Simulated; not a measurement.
# CuAu/AlN/Al: predicting the conductance of a thicker barrier

**Method.** Plane waves with PAW datasets, PBE. Interfaces are relaxed in a short slab (with D3(BJ) where the barrier is layered), set between ideal electrode layers that go on as semi-infinite leads, and the zero-bias conductance G at 300 K comes from T(E) on a typed mesh. The error is the largest of the program's estimates from energy step, mesh, the leads' potential steps and neutrality; its separate bound for narrow resonances between the energies solved isn't counted and can be far larger. The lower electrode is CuAu (L1_0 001), the upper Al (fcc 001) and the barrier AlN (rock salt 001), on a net of side 2.878 Å; d is the distance between the electrodes' last planes.

Runs in hand:

```
planes in the barrier  d (Å)  G (S/m²)  error (%)  lead step (meV)
                    2   7.14   7.04e13         17               36
                    3   9.21   1.24e13         34               37
                    4  11.29   2.02e12          9               36
                    5  13.36   4.13e11         21               36
```

Q: A further run has 6 planes, d = 15.43 Å. Fit G ∝ exp(−βd) to the rows shown and predict its conductance.

A: Take y = ln G: 31.88, 30.15, 28.34 and 26.75. The means are d = 10.25 Å and y = 29.28; Σ(Δd Δy) = −17.87 and Σ(Δd)² = 21.51, so the slope is −0.831 Å⁻¹ (β = 0.831 Å⁻¹). At d = 15.43 Å, y = 29.28 − 0.831 × 5.18 = 24.98, or G = 7.04e10 S/m².

**The withheld run.** The run gave 8.47e10 S/m², with an error estimate of 28 % and a lead step of 36 meV. The prediction is 0.831 times that, too low by 17 %. That lies within the runs' own error estimates, carried through the fit.

Caveats: The interfaces are ideal, one cell wide, strained to a common net and relaxed from one registry with their symmetry kept. PBE's gaps are too small, so true decay constants are likely larger where the Fermi level lies deep in a gap. No spin-orbit coupling, phonons, disorder or image charges enter. The rows shown are chosen by tests on error estimates (under 100 to 120 %), lead steps (under 150 meV, though the program warns over 25), intact interfaces and, for fits, a steady trend in the rows shown; the data set holds 414 series of this kind, and not all pass.

Measured cost of this study's runs, whether or not they are used above (PBE, cutoff 420 eV), all on 4 threads of Arm Neoverse V2, shared host:

| run | formula | atoms | k-mesh | wall time |
| --- | --- | --- | --- | --- |
| cell relaxation | CuAu | 2 | 12×12×9 | 4 s |
| cell relaxation | Al | 2 | 12×12×8 | 1.4 s |
| relaxation of atoms | Al4CuAuN2 | 16 | 8×8×1 | 45 s |
| SCF and transmission | Al10Cu7Au8N2 | 27 | 10×10×1 | 2.6 min |
| SCF and transmission | Al11Cu7Au8N3 | 29 | 10×10×1 | 2.8 min |
| SCF and transmission | Al12Cu7Au8N4 | 31 | 10×10×1 | 2.9 min |
| SCF and transmission | Al13Cu7Au8N5 | 33 | 10×10×1 | 3.1 min |
| SCF and transmission | Al14Cu7Au8N6 | 35 | 10×10×1 | 3.4 min |

[Logs are printed without paths, hosts, clocks, repeated set-up lines and the standing remarks that a program may print on its own settings, such as how far it seeks lower states.]
